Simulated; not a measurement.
# H-CC-F chair monolayer in a perpendicular field

Wanted: the out-of-plane response of the H-CC-F chair monolayer. A positive field points along +c.

Program: an electronic-structure code. Level of theory: plane-wave DFT, PBE-D3(BJ), built-in PAW (set soft_1); PAW set soft_1. Results are calculated unless marked as measured.

Most raw output is cut from this account.

### 1. Starting point

The cell holds 4 atoms: 1 F, 2 C and 1 H. Cell: a = 2.508 Å, b = 2.508 Å, c = 36.807 Å, α = 90.0°, β = 90.0°, γ = 120.0°. Vacuum lies along c.

### 2. Relaxation

The starting cell is a guess, so the in-plane lattice and the atoms are relaxed first, with the slab cut off from its images along the normal.

Contents of input.yaml:

```yaml
crystal:
  lattice:
    - [2.508, 0.0, 0.0]
    - [-1.254, 2.1719917127, 0.0]
    - [0.0, 0.0, 36.8066666657]
  atoms:
    - { symbol: F, position: [0.6666666667, 0.3333333333, 0.4605143996] }
    - { symbol: C, position: [0.6666666667, 0.3333333333, 0.4966491578] }
    - { symbol: C, position: [0.3333333333, 0.6666666667, 0.5104147799] }
    - { symbol: H, position: [0.3333333333, 0.6666666667, 0.5394856004] }
  periodic: [true, true, false]
kpoints:
  mp_grid: { grid: [18, 18, 1] }
hamiltonian:
  xc: pbe
  dispersion: d3bj
  pseudopotentials: { kind: paw, paw: { folder: soft_1 } }
scf:
  occupations: { method: fermi_dirac, width: 0.05 }
  convergence: { dr2_threshold: 1.0e-09 }
relax:
  f_tol: 0.004
  max_steps: 90
  cell: {}
output:
  write_potential: true
  write_density: true
  volumetric_format: npy
```

Command:

```console
$ dft run input.yaml --threads 2 --pin off --max-ram 3072MiB --backend cpu --events-out ev --progress --plain --runs-dir out
```

The job ended after 49 s (2 threads of Arm Neoverse V1, shared host; peak memory 0.44 GiB).

The steps of the relaxation:

```csv
step,energy less that of the first step (eV),largest force component (eV/Å),volume (Å³)
1,0.0000,2.0286,200.50
2,-0.0879,0.9156,206.83
3,-0.1031,0.1749,209.18
4,-0.1034,0.0155,209.65
5,-0.1035,0.0025,209.53
6*,-0.1099,0.0023,209.53
7,-0.1098,0.0115,209.85
8,-0.1098,0.0001,209.89
9*,-0.1100,0.0001,209.89
```

Relaxation steps marked * repeat the geometry before them on a plane-wave basis chosen anew for their cell, so energy and pressure can jump there.

Forces are held to the 6 operations that the run works with; a distortion that breaks them can't arise in this run.

```csv
cell as run,before,after,change
a (Å),2.508,2.566,+2.3 %
b (Å),2.508,2.566,+2.3 %
```

The atoms that moved most (Å, along periodic axes as changes of fractional coordinates times the final cell, across vacuum about the mean position):

```csv
atom,dx,dy,dz,length
F1,0.000,0.000,-0.027,0.027
H4,0.000,0.000,0.022,0.022
C2,0.000,0.000,0.018,0.018
C3,0.000,0.000,-0.013,0.013
```

Final coordinates:

```xyz
4
Lattice="2.5661 0.0000 0.0000 -1.2830 2.2223 0.0000 0.0000 0.0000 36.8067" Properties=species:S:1:pos:R:3
F     1.2830    0.7408   16.9235
C     1.2830    0.7408   18.2980
C     0.0000    1.4815   18.7736
H     0.0000    1.4815   19.8782
```

This step gave:

```yaml
gap_on_the_k_mesh: 2.599 eV
```

The lattice constant a goes from 2.508 to 2.566 Å.

### 3. Single point, field 0

A sawtooth potential applies the field, turning back in the middle of the vacuum. With the dipole correction the typed value is the field outside the slab. The induced dipole is small, so the SCF threshold is tight.

The cell differs from the one that the last finished run ended in (c 36.807 → 20.955 Å).

Contents of input.yaml:

```yaml
crystal:
  lattice:
    - [2.5660724278, 0.0, 0.0]
    - [-1.2830362139, 2.2222839104, 0.0]
    - [0.0, 0.0, 20.9547108143]
  atoms:
    - { symbol: F, position: [0.6666666667, 0.3333333333, 0.4294976953] }
    - { symbol: C, position: [0.6666666667, 0.3333333333, 0.4950935778] }
    - { symbol: C, position: [0.3333333333, 0.6666666667, 0.517788964] }
    - { symbol: H, position: [0.3333333333, 0.6666666667, 0.5705023047] }
kpoints:
  mp_grid: { grid: [24, 24, 1] }
  band_path:
    path: [[0, 0, 0], [0.5, 0, 0], [0.33333333, 0.33333333, 0], [0, 0, 0]]
    npoints: 16
hamiltonian:
  xc: pbe
  dispersion: d3bj
  pseudopotentials: { kind: paw, paw: { folder: soft_1 } }
scf:
  occupations: { method: fermi_dirac, width: 0.02585 }
  convergence: { dr2_threshold: 1.0e-10 }
efield:
  axis: 3
  dipole_correction: true
  ramp_position: 0.97
  ramp_width: 0.06
  amplitude: 0
output:
  dos: { projected: true, e_range: [-6, 5] }
  write_potential: true
  write_density: true
  volumetric_format: npy
  elf: true
```

The job ended after 12 s (2 threads; peak memory 0.42 GiB; 23 s of CPU time).

This step gave:

| Property | Result |
| --- | --- |
| gap on the k-mesh | 2.601 eV |
| dipole along the normal | 0.1521 e·Å |
| gap along the path | 2.601 eV |
| smallest direct gap along the path | 2.601 eV |
| step between the vacuum levels | -4.827 eV |
| ionisation energy, upper face | 3.580 eV |
| electron affinity, upper face | 0.9786 eV |
| ionisation energy, lower face | 8.406 eV |
| gap, the smaller of path and mesh | 2.601 eV |

Running mean over a fixed 2.8 Å (it still follows the layers) of the planar mean; the ramp of the sawtooth is left out. The electron's electrostatic potential energy less the Fermi level by z:

```csv
z (Å),electron's electrostatic potential energy less the Fermi level (eV)
3.0,7.10
3.5,7.10
4.0,7.10
4.5,7.10
5.0,7.10
5.5,7.10
6.0,7.10
6.5,7.08
7.0,6.93
7.5,5.56
8.0,3.37
8.5,1.59
9.0,-1.83
9.5,-6.53
10.0,-9.15
10.5,-8.84
11.0,-8.32
11.5,-7.06
12.0,-3.58
12.5,-0.168
13.0,1.16
13.5,1.88
14.0,2.20
14.5,2.26
15.0,2.27
15.5,2.27
16.0,2.27
16.5,2.27
17.0,2.27
17.5,2.27
18.0,2.27
```

The density of states has structure finer than the step of the table below, so its rows give means over 0.2 eV, whole bins alone (the curve runs from -6 to 3.29 eV). Peaks (eV: height): -4.43: 6.81, -2.88: 2.45.

The density of states by energy, zero at the Fermi level of the run, which the smearing sets inside the gap; means over each step:

```csv
energy (eV),density of states (states/eV a cell)
-5.8,1.20
-5.6,0.986
-5.4,0.807
-5.2,0.660
-5.0,0.581
-4.8,0.531
-4.6,1.26
-4.4,3.63
-4.2,1.66
-4.0,0.966
-3.8,1.06
-3.6,1.69
-3.4,1.45
-3.2,1.42
-3.0,1.66
-2.8,1.72
-2.6,1.05
-2.4,0.792
-2.2,0.640
-2.0,0.527
-1.8,0.452
-1.6,0.388
-1.4,0.295
-1.2,8.1e-4
-1.0,0
-0.8,0
-0.6,0
-0.4,0
-0.2,0
0.0,0
0.2,0
0.4,0
0.6,0
0.8,0
1.0,0
1.2,0.00579
1.4,0.230
1.6,0.255
1.8,0.262
2.0,0.264
2.2,0.273
2.4,0.273
2.6,0.279
2.8,0.420
3.0,0.524
```

Projected DOS per atom over height of the atomic layer and energy from the Fermi level. Layers: F C C H from below.

Ten even steps from '_' (0.00 states/eV) to '@' (1.53 states/eV), each cell a mean:
```
________
________
________
________
________
________
________
________
________
________
________
________
..__..__
--__..__
##__::__
##__..__
**__..__
**__..__
@@..::__
....____
......__
::::::__
```
Columns: height of the atomic layer (Å) from 9 to 12.0 (not evenly spaced); rows upwards: energy from the Fermi level (eV) from -5.96 to 3.22.

Electronic bands along the path, in eV, zero at the Fermi level of the run, which the smearing sets inside the gap:

```csv
point,band 5,band 6,band 7,band 8,band 9,band 10,band 11,band 12
Γ,-4.39,-4.39,-1.31,-1.31,1.29,2.77,4.04,5.42
halfway,-5.97,-5.41,-3.69,-2.32,2.98,4.62,5.35,6.15
M,-7.00,-6.34,-4.43,-2.87,5.01,5.57,7.43,9.18
halfway,-7.51,-6.99,-4.45,-3.47,5.70,7.54,7.91,9.57
K,-7.38,-7.24,-4.65,-3.77,6.76,7.15,8.74,10.81
halfway,-6.76,-5.76,-3.74,-2.94,3.53,5.26,6.30,6.69
Γ,-4.39,-4.39,-1.31,-1.31,1.29,2.77,4.04,5.42
```

Valence density in the ca plane at fractional y = 0.333, with atoms of F and C within 0.2 Å of it. It is the smooth field of the valence electrons, not physical close to the nuclei.

Ten steps, logarithmic in the rise over the least value, from '0' (0 e/Å³) to '9' (12 e/Å³), each cell a mean:
```
00000000000002465445532100000000000000000000
00000000000003798655532100000000000000000000
00000000000013799655541000000000000000000000
00000000000003687555532100000000000000000000
00000000000001455345432110000000000000000000
00000000000000122124432210000000000000000000
00000000000000111123432210000000000000000000
00000000000000222234432210000000000000000000
```
Columns run along c (16.0 Å, from fractional 0.16 to 0.93 of the cell), rows up along a (2.6 Å). Atoms in or near the plane, at fractional coordinates: F at (0.43, 0.67), C at (0.50, 0.67).

ELF in the ca plane at fractional y = 0.333, with atoms of F and C within 0.2 Å of it. It is the smooth field of the valence electrons, not physical close to the nuclei.

Ten even steps from '0' (0.00) to '9' (0.83), each cell a mean:
```
00000000000016998558972110000000000000000000
00000000000027988853651000000000000000000000
00000000000027976940351000000000000000000000
00000000000026998755762000000000000000000000
00000000000015897459973332100000000000000000
00000000000001232137865675300000000000000000
00000000000000000026755897310000000000000000
00000000000002453148864564200000000000000000
```
Columns run along c (16.0 Å, from fractional 0.16 to 0.93 of the cell), rows up along a (2.6 Å). Atoms in or near the plane, at fractional coordinates: F at (0.43, 0.67), C at (0.50, 0.67).

Electrostatic potential energy in the ca plane at fractional y = 0.333, with atoms of F and C within 0.2 Å of it. With pseudopotentials it is smooth inside the atoms' cores, unlike the true potential.

Ten even steps from '0' (-42 eV) to '9' (4 eV), each cell a mean:
```
99999999999999745743478899999999999999999999
99999999999998300310068999999999999999999999
99999999999998100100058999999999999999999999
99999999999999411410168999999999999999999999
99999999999999866764578899999999999999999999
99999999999999999887678889999999999999999999
99999999999999999987668889999999999999999999
99999999999999999887778889999999999999999999
```
Columns run along c (16.0 Å, from fractional 0.16 to 0.93 of the cell; values clipped at the 3rd and 97th percentile), rows up along a (2.6 Å). Atoms in or near the plane, at fractional coordinates: F at (0.43, 0.67), C at (0.50, 0.67).

The gap is 2.60 eV, with the valence edge 3.58 eV and the conduction edge 0.98 eV under the upper vacuum level.

### 4. Atoms held, field 0.1 V/Å

Edit input.yaml of step 3 so:

```diff
@@ -25,7 +25,6 @@
   dipole_correction: true
-  ramp_position: 0.97
-  ramp_width: 0.06
-  amplitude: 0
+  ramp_position: 0.905
+  ramp_width: 0.1775
+  amplitude: 0.1
 output:
-  dos: { projected: true, e_range: [-6, 5] }
   write_potential: true
@@ -33,2 +32 @@
   volumetric_format: npy
-  elf: true
```

Elapsed: 12 s, on 2 threads; peak memory 0.39 GiB; 23 s of CPU time.

The dipole is 0.163 e·Å, 0.0106 e·Å from its value without field, and the gap 2.755 eV.

### 5. Single point, field -0.1 V/Å

Edit input.yaml of step 4 so:

```diff
@@ -27,3 +27,3 @@
   ramp_width: 0.1775
-  amplitude: 0.1
+  amplitude: -0.1
 output:
```

Wall time 11 s (2 threads); peak memory 0.4 GiB.

The dipole is 0.141 e·Å, -0.0106 e·Å from its value without field, and the gap 2.431 eV.

### 6. Response, atoms held

This step: plane-wave DFT, PBE-D3(BJ), built-in PAW (set soft_1); response to a field along the normal, atoms held; PAW set soft_1.

The dipoles give the slope, and the difference of two potentials shows where the field is screened.

This step gave:

```
equivalent conductor thickness p/(ε₀AE) : 3.372 Å
distance between the outer atoms        : 2.955 Å
```

The dipole of the cell by applied field:

```csv
applied field (V/Å),dipole of the cell (e·Å)
-0.1000,0.141
0.0000,0.152
0.1000,0.163
```

Local field over the applied field, running mean. From the potentials at -0.1 and 0.1 V/Å; running mean over 2.5 Å. Table of local field over applied field by z:

z (Å), local field over applied field and a bar from the least value:
```
      4.5       1.00 ##############################
      5.0       1.00 ##############################
      5.5       1.00 ##############################
      6.0       1.00 ##############################
      6.5       0.99 ##############################
      7.0       0.96 #############################
      7.5       0.87 #########################
      8.0       0.73 ####################
      8.5       0.58 ###############
      9.0       0.44 #########
      9.5       0.28 ####
     10.0       0.20 #
     10.5       0.18 
     11.0       0.19 #
     11.5       0.27 ###
     12.0       0.42 #########
     12.5       0.58 ###############
     13.0       0.74 #####################
     13.5       0.88 ##########################
     14.0       0.95 ############################
     14.5       0.98 #############################
     15.0       1.00 ##############################
     15.5       1.00 ##############################
     16.0       1.00 ##############################
     16.5       1.00 ##############################
```

The induced electron density oscillates, so the rows of the table below give means over windows of 1.02 Å about each position, cut where the curve ends. Its maxima inside the range that stand out by 2 % of the span (Å: e/Å³ per V/Å): 8.6: 0.00452, 9.3: 0.00128, 10.3: 0.00400, 11.4: 9.1e-4. Its minima: 9.0: 2.5e-4, 9.7: -0.00112, 10.9: -0.00322, 12.2: -0.00404.

Electrons, planar mean, per unit field. Table of induced electron density by z; means over each step:

```csv
z (Å),induced electron density (e/Å³ per V/Å)
4.58,4.7e-8
5.60,1.6e-6
6.62,5.1e-5
7.64,0.00106
8.66,0.00285
9.68,2.0e-4
10.70,1.3e-4
11.72,-0.00131
12.74,-0.00252
13.76,-4.2e-4
14.78,-4.2e-5
15.80,-3.6e-6
16.82,-4.2e-7
```

The smaller of the gaps on the path and on the k-mesh, counted as 0 under 0.03 eV. The gap by applied field:

```csv
applied field (V/Å),gap (eV)
-0.1000,2.43
0.0000,2.60
0.1000,2.76
```

By hand: between -0.1 and 0.1 V/Å the dipole changes by 0.02125 e·Å, a slope of 0.1063 e·Å²/V. A perfect conductor of thickness t has p = ε₀AEt, so t = 180.95 × 0.1063 / 5.703 = 3.37 Å (e/ε₀ = 180.95 V·Å, A in Å²).

The induced dipole is that of a conductor 3.37 Å thick.

### 7. Summary of results

```yaml
gap_without_field: 2.60 eV
ionisation_energy_upper_face: 3.58 eV
electron_affinity_upper_face: 0.979 eV
step_between_the_vacuum_levels: -4.83 eV
equivalent_conductor_thickness_atoms_held: 3.37 Å
```

The induced dipole equals that of a perfect conductor 3.37 Å thick, while the outer atoms lie 2.95 Å apart; an out-of-plane ε follows only once a thickness t is chosen, by 1 − 1/ε = 3.37 Å / t. The two faces differ: the vacuum level above lies 4.83 eV lower than the one below. The gap goes from 2.60 eV to 2.43 eV at -0.1 V/Å. In a field the lowest empty level of a wide-gap layer can be a state in the vacuum, whose place depends on the cell. With the field reversed the gap is 2.76 eV at 0.1 V/Å. Semilocal functionals give gaps that are too small, and excitons are not included.

[Logs are printed without paths, hosts, clocks, repeated set-up lines and the standing remarks that a program may print on its own settings, such as how far it seeks lower states.]

[Hosts, paths, dates, database ids (printed as entryN), source tags and the programs' standing remarks are cut or masked in the printed files.]

[Maps of the electrostatic potential energy from the program leave out the sawtooth potential of an applied field or a dipole correction, so their vacuum need not be flat; planar profiles and work functions include it.]

[The density of states shown here was stored with 400 of the rows of the run's finer table, so its peaks can read low, often by over a quarter, or be missed, and its means over a window can be off by a tenth or more.]
